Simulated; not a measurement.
# Na on Ag(111): change of the work function

How does Na on the fcc site change the work function of Ag(111) as the layer fills?

Calculated with an electronic-structure code; plane-wave DFT, LDA, built-in PAW.

## Step 1: The starting structure

The cell holds 4 atoms: 4 Ag. Cell: a = 2.892 Å, b = 2.892 Å, c = 25.084 Å, α = 90.0°, β = 90.0°, γ = 60.0°. Vacuum lies along c.

## Step 2: The clean slab

The bare slab comes first, as the zero from which every change is counted. The two lowest layers are held at bulk places and the upper ones relax. The dipole correction removes the false field that a one-sided slab makes across the periodic vacuum, so each face gets a flat vacuum level of its own.

input.yaml

```yaml
crystal:
  lattice:
    - [2.8920667351, 0.0, 0.0]
    - [1.4460333675, 2.504603262, 0.0]
    - [0.0, 0.0, 25.084087803]
  atoms:
    - { symbol: Ag, position: [0.0, 0.0, 0.3587931947] }
    - { symbol: Ag, position: [0.3333333333, 0.3333333333, 0.4529310649] }
    - { symbol: Ag, position: [0.6666666667, 0.6666666667, 0.5470689351] }
    - { symbol: Ag, position: [0.0, 0.0, 0.6412068053] }
kpoints:
  mp_grid: { grid: [12, 12, 1] }
hamiltonian:
  xc: lda
scf:
  occupations: { method: fermi_dirac, width: 0.1 }
  convergence: { dr2_threshold: 1.0e-08 }
efield:
  axis: 3
  dipole_correction: true
  ramp_position: 0.97
  ramp_width: 0.06
relax:
  f_tol: 0.02
  max_steps: 60
  constraints: [{ sites: [0, 1] }]
output:
  write_potential: true
  write_density: true
  volumetric_format: npy
```

Command:

```
dft run input.yaml --threads 4 --pin off --max-ram 12288MiB --backend cpu --events-out ev --progress --plain --runs-dir out
```

Numbers of over 12 decimals in the logs are rounded to 6 here.

Output:

```text
Engine: dft, aarch64-unknown-linux-gnu
Pseudopotentials: kind: paw
Pseudopotential: Ag, paw, valence charge 19, recommended cutoff 420 eV (normal), Ag.paw
Functional definition: SPW92
  exchange = slater_x
  correlation = pw_c
Crystal: 4 atoms, lattice volume = 181.696 Å³
Basis set: ecut = 420 eV, 3551 PW (Γ)
Bands: 46, of which v1, the nominal top of the filled ones, is band 38 counted from 1 (37 counted from 0)
Symmetry: 6 space group operations
k-points: 19 of 144 (time reversal used)
Non-local potential: Ag, projectors of the file, l = 0: 3, l = 1: 2, l = 2: 2, l = 3: 1
PAW form: soft (Blöchl's): semilocal exchange-correlation on the pseudo side does not see the compensation charge
PAW frozen core: Ag, regenerated for the run's functional, and the local potential with it (the file was generated under x = pbe(κ = 0.804, μ = 0.219515), c = pbe(β = 0.066725))
PAW one-centre angular grid: Ag, 590 points (default); XC on 64 Gauss nodes
Initial density: superposition of atomic densities (neutral atoms: chi_scale 0, normalization atom), corrected by the library's trained network
Initial wavefunctions: pseudopotential atomic-orbital guess
Functional: x = slater, c = lda
SCF iter   1: F=—  HF=-29831.474248 eV  |F-HF|=—  |Δ(HF+E_count)|=         —  Δρ=7.87e-3  dr2=1.15e-1  ethr=1.77e-3  p=0.000 e·Å  D=4.57e-14 V/Å  ΔV_dip=-0.00 eV  dr2_dipole=6.92e-10  V_vac-E_F(+/−)=4.78/4.78 eV  ⟨swp⟩=8.3  Hψ=3742  notcnv=0  defer=17
efield: sawtooth ramp at fractional position 0.9700 (set: `efield.ramp_position`, or a place that a band, a saddle search or an elastic batch's reference lends), width 0.0600; the density the first Hamiltonian is built on has a dipole p = 0.000 e·Å; the dipole correction subtracts the counter field D = 4.57e-14 V/Å, which shifts the + side's vacuum level by -0.00 eV against the − side's; the planar-averaged density in the ramp window peaks in size at 3.3e-6 e/Å³
preconditioner: auto → LDOS  [metal: Δε(μ)=0.082 eV  Ē_g=9.260 eV  σ=0.100 eV  W_gap=0.20  n_scr=18 (ndim 8)  ℏωp=18.3 eV  f_vac=0.583  D(μ)=0.88/eV (n_scr^D=6)  β→1.0]
SCF iter   2: F=—  HF=-29831.514890 eV  |F-HF|=—  |Δ(HF+E_count)|=   4.06e-2  Δρ=1.23e-2  dr2=2.26e-1  ethr=1.52e-4  p=-0.000 e·Å  D=-7.41e-6 V/Å  ΔV_dip=0.00 eV  dr2_dipole=2.40e-9  V_vac-E_F(+/−)=4.94/4.93 eV  ⟨swp⟩=2.3  Hψ=1877  notcnv=0  defer=30
SCF iter   3: F=—  HF=-29831.447079 eV  |F-HF|=—  |Δ(HF+E_count)|=   6.78e-2  Δρ=1.30e-3  dr2=3.61e-3  ethr=1.52e-4  p=-0.000 e·Å  D=-1.11e-6 V/Å  ΔV_dip=0.00 eV  dr2_dipole=6.44e-10  V_vac-E_F(+/−)=4.86/4.86 eV  ⟨swp⟩=2.1  Hψ=1599  notcnv=0  defer=30
SCF iter   4: F=—  HF=-29831.446070 eV  |F-HF|=—  |Δ(HF+E_count)|=   1.01e-3  Δρ=1.66e-4  dr2=1.06e-4  ethr=4.74e-6  p=-0.000 e·Å  D=-1.81e-6 V/Å  ΔV_dip=0.00 eV  dr2_dipole=4.23e-10  V_vac-E_F(+/−)=4.88/4.88 eV  ⟨swp⟩=3.1  Hψ=1675  notcnv=0  defer=30
SCF iter   5: F=—  HF=-29831.446063 eV  |F-HF|=—  |Δ(HF+E_count)|=   7.41e-6  Δρ=4.34e-5  dr2=3.74e-6  ethr=1.39e-7  p=0.000 e·Å  D=6.54e-7 V/Å  ΔV_dip=-0.00 eV  dr2_dipole=7.14e-12  V_vac-E_F(+/−)=4.88/4.88 eV  ⟨swp⟩=2.0  Hψ=1346  notcnv=0  defer=30
SCF iter   6: F=—  HF=-29831.446109 eV  |F-HF|=—  |Δ(HF+E_count)|=   4.60e-5  Δρ=1.53e-5  dr2=6.05e-7  ethr=4.92e-9  p=0.000 e·Å  D=5.73e-8 V/Å  ΔV_dip=-0.00 eV  dr2_dipole=1.12e-11  V_vac-E_F(+/−)=4.88/4.88 eV  ⟨swp⟩=3.3  Hψ=1825  notcnv=0  defer=30
SCF iter   7: F=—  HF=-29831.446109 eV  |F-HF|=—  |Δ(HF+E_count)|=   8.98e-8  Δρ=3.75e-6  dr2=1.91e-8  ethr=7.96e-10  p=0.000 e·Å  D=7.08e-8 V/Å  ΔV_dip=-0.00 eV  dr2_dipole=2.63e-12  V_vac-E_F(+/−)=4.88/4.88 eV  ⟨swp⟩=2.0  Hψ=1260  notcnv=0  defer=28
SCF iter   8: F=-29831.446109 eV  HF=-29831.446109 eV  |F-HF|=1.18e-9  |Δ(HF+E_count)|=   9.84e-9  Δρ=1.21e-6  dr2=2.48e-9  ethr=1.32e-11  p=-0.000 e·Å  D=-3.66e-9 V/Å  ΔV_dip=0.00 eV  dr2_dipole=2.55e-15  V_vac-E_F(+/−)=4.88/4.88 eV  ⟨swp⟩=8.8  Hψ=5185  notcnv=0
SCF 1 converged in 8 iterations: F = -29831.446109 eV  dr2 = 2.48e-9
  greatest PAW one-centre occupation: 1.002 electrons in one spin orbital (limit 2), on the Ag atom at site 1 (counted from 0), in its partial waves of l = 0
relax step   1: F+E_penalty+E_count = -29831.44610880 eV  Δ(F+E_penalty+E_count) = +0.000e0 eV  max|allowed force component| = 3.974e-1 eV/Å  Δτ_max = 0.0000 Å  (8 SCF iters, accepted)
Initial density: handed on by an earlier stage of this run
Initial wavefunctions: those handed on with the density
iter 1 solved again at ethr=6.79e-5 eV; its pass at ethr=3.10e-3 eV (dr2=5.16e-2 eV) is discarded
SCF iter   1: F=—  HF=-29831.521128 eV  |F-HF|=—  |Δ(HF+E_count)|=         —  Δρ=5.70e-3  dr2=5.72e-2  ethr=6.79e-5  p=-0.000 e·Å  D=-4.15e-9 V/Å  ΔV_dip=0.00 eV  dr2_dipole=7.43e-4  V_vac-E_F(+/−)=4.87/4.87 eV  ⟨swp⟩=2.0  Hψ=3689  notcnv=0  defer=25
efield: sawtooth ramp at fractional position 0.9700 (set: `efield.ramp_position`, or a place that a band, a saddle search or an elastic batch's reference lends), width 0.0600; the density the first Hamiltonian is built on has a dipole p = -0.000 e·Å; the dipole correction subtracts the counter field D = -4.15e-9 V/Å, which shifts the + side's vacuum level by +0.00 eV against the − side's; the planar-averaged density in the ramp window peaks in size at 5.1e-7 e/Å³
preconditioner: auto → LDOS  [metal: Δε(μ)=0.033 eV  Ē_g=9.443 eV  σ=0.100 eV  W_gap=0.08  n_scr=18 (ndim 8)  ℏωp=18.3 eV  f_vac=0.591  D(μ)=0.77/eV (n_scr^D=6)  β→1.0]
SCF iter   2: F=—  HF=-29831.523891 eV  |F-HF|=—  |Δ(HF+E_count)|=   2.76e-3  Δρ=6.19e-3  dr2=9.09e-2  ethr=6.79e-5  p=-0.003 e·Å  D=-3.44e-3 V/Å  ΔV_dip=0.09 eV  dr2_dipole=8.24e-4  V_vac-E_F(+/−)=4.98/4.89 eV  ⟨swp⟩=2.1  Hψ=1673  notcnv=0  defer=25
SCF iter   3: F=—  HF=-29831.500917 eV  |F-HF|=—  |Δ(HF+E_count)|=   2.30e-2  Δρ=1.15e-3  dr2=2.48e-3  ethr=6.79e-5  p=0.002 e·Å  D=1.63e-3 V/Å  ΔV_dip=-0.04 eV  dr2_dipole=2.26e-4  V_vac-E_F(+/−)=4.83/4.88 eV  ⟨swp⟩=2.0  Hψ=1635  notcnv=0  defer=25
SCF iter   4: F=—  HF=-29831.500480 eV  |F-HF|=—  |Δ(HF+E_count)|=   4.36e-4  Δρ=4.15e-4  dr2=4.42e-4  ethr=3.26e-6  p=0.002 e·Å  D=1.58e-3 V/Å  ΔV_dip=-0.04 eV  dr2_dipole=3.99e-5  V_vac-E_F(+/−)=4.84/4.88 eV  ⟨swp⟩=2.2  Hψ=1580  notcnv=0  defer=26
SCF iter   5: F=—  HF=-29831.500411 eV  |F-HF|=—  |Δ(HF+E_count)|=   6.95e-5  Δρ=9.28e-5  dr2=1.87e-5  ethr=5.81e-7  p=0.002 e·Å  D=1.70e-3 V/Å  ΔV_dip=-0.04 eV  dr2_dipole=6.15e-8  V_vac-E_F(+/−)=4.84/4.88 eV  ⟨swp⟩=2.0  Hψ=1234  notcnv=0  defer=26
SCF iter   6: F=—  HF=-29831.500405 eV  |F-HF|=—  |Δ(HF+E_count)|=   5.87e-6  Δρ=3.30e-5  dr2=2.09e-6  ethr=2.46e-8  p=0.002 e·Å  D=1.77e-3 V/Å  ΔV_dip=-0.04 eV  dr2_dipole=1.15e-7  V_vac-E_F(+/−)=4.83/4.88 eV  ⟨swp⟩=2.0  Hψ=1403  notcnv=0  defer=26
SCF iter   7: F=—  HF=-29831.500448 eV  |F-HF|=—  |Δ(HF+E_count)|=   4.35e-5  Δρ=7.68e-6  dr2=9.71e-8  ethr=2.76e-9  p=0.002 e·Å  D=1.81e-3 V/Å  ΔV_dip=-0.05 eV  dr2_dipole=6.12e-9  V_vac-E_F(+/−)=4.83/4.88 eV  ⟨swp⟩=2.0  Hψ=1397  notcnv=0  defer=28
SCF iter   8: F=—  HF=-29831.500448 eV  |F-HF|=—  |Δ(HF+E_count)|=   3.68e-8  Δρ=3.23e-6  dr2=1.87e-8  ethr=1.28e-10  p=0.002 e·Å  D=1.82e-3 V/Å  ΔV_dip=-0.05 eV  dr2_dipole=3.54e-11  V_vac-E_F(+/−)=4.83/4.88 eV  ⟨swp⟩=3.1  Hψ=1847  notcnv=0  defer=28
SCF iter   9: F=-29831.500448 eV  HF=-29831.500448 eV  |F-HF|=2.40e-10  |Δ(HF+E_count)|=   1.11e-9  Δρ=7.49e-7  dr2=9.05e-10  ethr=1.32e-11  p=0.002 e·Å  D=1.82e-3 V/Å  ΔV_dip=-0.05 eV  dr2_dipole=6.14e-11  V_vac-E_F(+/−)=4.83/4.88 eV  ⟨swp⟩=8.3  Hψ=5173  notcnv=0
SCF 2 converged in 9 iterations: F = -29831.500448 eV  dr2 = 9.05e-10
relax step   2: F+E_penalty+E_count = -29831.50044849 eV  Δ(F+E_penalty+E_count) = -5.434e-2 eV  max|allowed force component| = 9.115e-2 eV/Å  Δτ_max = 0.1967 Å  (9 SCF iters, accepted)
SCF iter   1: F=—  HF=-29831.506760 eV  |F-HF|=—  |Δ(HF+E_count)|=         —  Δρ=1.96e-3  dr2=6.66e-3  ethr=8.85e-5  p=0.002 e·Å  D=1.82e-3 V/Å  ΔV_dip=-0.05 eV  dr2_dipole=8.97e-5  V_vac-E_F(+/−)=4.83/4.87 eV  ⟨swp⟩=4.8  Hψ=2469  notcnv=0  defer=29
efield: sawtooth ramp at fractional position 0.9700 (set: `efield.ramp_position`, or a place that a band, a saddle search or an elastic batch's reference lends), width 0.0600; the density the first Hamiltonian is built on has a dipole p = 0.002 e·Å; the dipole correction subtracts the counter field D = 1.82e-3 V/Å, which shifts the + side's vacuum level by -0.05 eV against the − side's; the planar-averaged density in the ramp window peaks in size at 6.5e-7 e/Å³
preconditioner: auto → LDOS  [metal: Δε(μ)=0.090 eV  Ē_g=9.487 eV  σ=0.100 eV  W_gap=0.22  n_scr=18 (ndim 8)  ℏωp=18.3 eV  f_vac=0.593  D(μ)=0.73/eV (n_scr^D=6)  β→1.0]
SCF iter   2: F=—  HF=-29831.506174 eV  |F-HF|=—  |Δ(HF+E_count)|=   5.86e-4  Δρ=1.73e-3  dr2=9.39e-3  ethr=8.76e-6  p=0.001 e·Å  D=6.62e-4 V/Å  ΔV_dip=-0.02 eV  dr2_dipole=9.40e-6  V_vac-E_F(+/−)=4.87/4.88 eV  ⟨swp⟩=3.4  Hψ=1973  notcnv=0  defer=29
SCF iter   3: F=—  HF=-29831.504166 eV  |F-HF|=—  |Δ(HF+E_count)|=   2.01e-3  Δρ=5.52e-4  dr2=7.95e-4  ethr=8.76e-6  p=0.003 e·Å  D=2.51e-3 V/Å  ΔV_dip=-0.06 eV  dr2_dipole=1.23e-5  V_vac-E_F(+/−)=4.81/4.87 eV  ⟨swp⟩=2.0  Hψ=1435  notcnv=0  defer=29
SCF iter   4: F=—  HF=-29831.504015 eV  |F-HF|=—  |Δ(HF+E_count)|=   1.51e-4  Δρ=1.85e-4  dr2=1.24e-4  ethr=1.05e-6  p=0.002 e·Å  D=2.08e-3 V/Å  ΔV_dip=-0.05 eV  dr2_dipole=1.77e-5  V_vac-E_F(+/−)=4.82/4.87 eV  ⟨swp⟩=2.2  Hψ=1387  notcnv=0  defer=29
SCF iter   5: F=—  HF=-29831.504005 eV  |F-HF|=—  |Δ(HF+E_count)|=   1.02e-5  Δρ=3.52e-5  dr2=3.62e-6  ethr=1.64e-7  p=0.002 e·Å  D=2.09e-3 V/Å  ΔV_dip=-0.05 eV  dr2_dipole=1.62e-7  V_vac-E_F(+/−)=4.82/4.87 eV  ⟨swp⟩=2.3  Hψ=1290  notcnv=0  defer=29
SCF iter   6: F=—  HF=-29831.504045 eV  |F-HF|=—  |Δ(HF+E_count)|=   4.02e-5  Δρ=1.34e-5  dr2=3.33e-7  ethr=4.77e-9  p=0.002 e·Å  D=2.10e-3 V/Å  ΔV_dip=-0.05 eV  dr2_dipole=6.03e-9  V_vac-E_F(+/−)=4.82/4.87 eV  ⟨swp⟩=2.0  Hψ=1293  notcnv=0  defer=29
SCF iter   7: F=-29831.504045 eV  HF=-29831.504045 eV  |F-HF|=3.45e-9  |Δ(HF+E_count)|=   5.73e-8  Δρ=2.50e-6  dr2=9.24e-9  ethr=1.32e-11  p=0.002 e·Å  D=2.11e-3 V/Å  ΔV_dip=-0.05 eV  dr2_dipole=5.75e-10  V_vac-E_F(+/−)=4.82/4.87 eV  ⟨swp⟩=7.9  Hψ=6594  notcnv=0
SCF 3 converged in 7 iterations: F = -29831.504045 eV  dr2 = 9.24e-9
relax step   3: F+E_penalty+E_count = -29831.50404509 eV  Δ(F+E_penalty+E_count) = -3.597e-3 eV  max|allowed force component| = 1.458e-2 eV/Å  Δτ_max = 0.0604 Å  (7 SCF iters, accepted)
NSCF: frozen V_eff on 19 k-points
the band table was solved once a step of the walk had ended and its energy, with any forces and stress, was formed, with the checks that follow a solve (4620 applications of the Hamiltonian). They found nothing against the state; the energy, forces and stress were not computed again (output.eigenvalues in the input reference)
WARN: The output density's exchange-correlation potential varies sharply where the density is thin. Do not read a vacuum level from v_tot or v_xc, or from such a field of the output density. On a cell that repeats whose density bears no net charge and no dipole along the vacuum's axis use v_es (v_loc + v_h of the components); under efield.dipole_correction with no amplitude use v_es + v_field, which holds any externa [...]
SCF converged after 7 iterations
Free energy (F): -29831.504045 eV
Harris-Foulkes:  -29831.504045 eV  (|F-HF|=3.45e-9)
Internal energy: -29831.477606 eV  (E = F + TS)
E sigma→0 (E₀):  -29831.490826 eV
Entropy (-TS):   -0.026439 eV (-6.610 meV/atom)
Fermi energy:    3.370854 eV
Dipole field:    D = 0.002143 V/Å  (p = 0.002152 e·Å, saw-weighted, corrected)
Work function:   Φ+ = 4.8207 eV   Φ− = 4.8745 eV
Levels:          The Fermi level and band energies are counted from a zero that moves with the ramp; work functions are not
--- Per-component energies (eV) ---
  E_band       = -1989.156434
  E_kinetic    = 2110.200918
  E_local      = -134604.956381  (includes V_loc(G=0)·N_el)
  E_nonlocal   = 346.593470
  E_hartree    = 66375.118476
  E_xc         = -733.597906
  E_vxc        = -936.944795  (∫ρ·V_xc dr)
  E_paw        = -15082.003066  (= ΣΔE_a)
  E_vpaw       = -1654.296705  (= ΣTr[D̂ρ^β])
  E_aug_tail   = 0.001044  (compensation charges beyond the density's cutoff)
  E_efield     = 0.000002  (sawtooth field / dipole correction)
  E_vefield    = 0.015880  (∫n·V_field dr)
  E_ewald      = 51754.266607
  E_core_change = 2.899230  (= ΣΔE_core)
  E_smearing   = -0.026439  (= −TS)
  E_closure    = 0.000000  (closes the sum)
  Σ components = -29831.504045   (vs F -29831.504045, Δ=0.00e0)
--- Forces (eV/Å), atoms counted from 1 ---
  atom   1  Ag     0.00000000    -0.00000000     0.37452566
  atom   2  Ag    -0.00000000     0.00000000    -0.39555170
  atom   3  Ag    -0.00000000    -0.00000000     0.01458265
  atom   4  Ag    -0.00000000    -0.00000000     0.00640201
  max |Σ_I F_I| component: 4.14e-5 eV/Å
--- Band table (eV; the first three rows and the last of 19) ---
  k-point 0: bands = [... 34 lower, 0.0081, 0.1250, 0.1250, 0.4679, 0.4679, 2.4384, 3.6947, 7.8003, ... 4 higher]
  k-point 1: bands = [... 34 lower, -0.0250, 0.0334, 0.1257, 0.4770, 0.7045, 2.7273, 4.1082, 7.9390, ... 4 higher]
  k-point 2: bands = [... 34 lower, -0.1689, 0.0385, 0.1286, 0.5001, 1.2759, 3.4254, 5.1100, 8.3520, ... 4 higher]
  k-point 18: bands = [... 34 lower, 0.3768, 0.3936, 6.5773, 6.7709, 6.7877, 7.6201, 7.6361, 8.0201, ... 4 higher]
--- Relaxed structure (3 steps of the walk, 3 accepted, 0 SCFs on fresh bases) ---
  F+E_penalty+E_count = -29831.50404509 eV   max|allowed force component| = 1.458e-2 eV/Å
  atoms:
    - { symbol: Ag, position: [0.0, 0.0, 0.3587931947] }
    - { symbol: Ag, position: [0.333333, 0.333333, 0.452931] }
    - { symbol: Ag, position: [0.666667, 0.666667, 0.541778] }
    - { symbol: Ag, position: [-8.480374512521154e-18, 3.7993644605809984e-18, 0.630956] }
```

Elapsed: 11 s, on 4 threads of Arm Neoverse V2, shared host; peak memory 0.52 GiB.

The steps of the relaxation:

```csv
step,energy less that of the first step (eV),largest force component (eV/Å)
1,0.0000,0.3974
2,-0.0543,0.0912
3,-0.0579,0.0146
```

The run keeps the 6 symmetry operations that it works with, so distortions that break them were not tested.

The atoms that moved most (Å):

```csv
atom,dx,dy,dz,length
Ag4,0.000,0.000,-0.257,0.257
Ag3,0.000,0.000,-0.133,0.133
```

Final coordinates:

```cif
data_structure
_symmetry_space_group_name_H-M 'P 1'
_symmetry_Int_Tables_number 1
_cell_length_a 2.8921
_cell_length_b 2.8921
_cell_length_c 25.0841
_cell_angle_alpha 90.000
_cell_angle_beta 90.000
_cell_angle_gamma 60.000
_cell_volume 181.70
loop_
_atom_site_label
_atom_site_type_symbol
_atom_site_fract_x
_atom_site_fract_y
_atom_site_fract_z
_atom_site_occupancy
Ag1 Ag 0.00000 0.00000 0.35879 1
Ag2 Ag 0.33333 0.33333 0.45293 1
Ag3 Ag 0.66667 0.66667 0.54178 1
Ag4 Ag 0.00000 0.00000 0.63096 1
```

Numbers from this step:

```
energy at zero smearing        : -29831.4908 eV
work function, upper face      : 4.821 eV
work function, lower face      : 4.875 eV
dipole along the normal        : 0.002152 e·Å
step between the vacuum levels : -0.05376 eV
```

Running mean over 2.361 Å of the planar mean; the ramp of the sawtooth is left out. The electron's electrostatic potential energy less the Fermi level by z:

z (Å), electron's electrostatic potential energy less the Fermi level (eV) and a bar from the least value:
```
      3.5       4.87 ##############################
      4.0       4.87 ##############################
      4.5       4.87 ##############################
      5.0       4.87 ##############################
      5.5       4.86 ##############################
      6.0       4.81 ##############################
      6.5       4.63 #############################
      7.0       3.92 ############################
      7.5       1.61 ######################
      8.0      -1.90 ############
      8.5      -4.64 #####
      9.0      -5.55 ###
      9.5      -5.69 ###
     10.0      -5.73 ##
     10.5      -5.75 ##
     11.0      -5.80 ##
     11.5      -5.96 ##
     12.0      -6.44 #
     12.5      -6.69 
     13.0      -6.41 #
     13.5      -6.01 ##
     14.0      -6.22 #
     14.5      -6.59 
     15.0      -6.52 
     15.5      -6.03 ##
     16.0      -5.49 ###
     16.5      -3.93 #######
     17.0      -0.72 ###############
     17.5       2.56 ########################
     18.0       4.24 ############################
     18.5       4.66 #############################
     19.0       4.78 ##############################
     19.5       4.81 ##############################
     20.0       4.82 ##############################
     20.5       4.82 ##############################
     21.0       4.82 ##############################
     21.5       4.82 ##############################
     22.0       4.82 ##############################
```

The relaxation took 3 steps and lowered the energy by 0.058 eV; the largest force on the free atoms ends at 0.015 eV/Å.

The work function of the upper face is 4.82 eV.

(Continued in part 2 of 5.)

[Logs are printed without paths, hosts, clocks, repeated set-up lines and the standing remarks that a program may print on its own settings, such as how far it seeks lower states.]

[Hosts, paths, dates, database ids (printed as entryN), source tags and the programs' standing remarks are cut or masked in the printed files.]

[Maps of the electrostatic potential energy from the program leave out the sawtooth potential of an applied field or a dipole correction, so their vacuum need not be flat; planar profiles and work functions include it.]
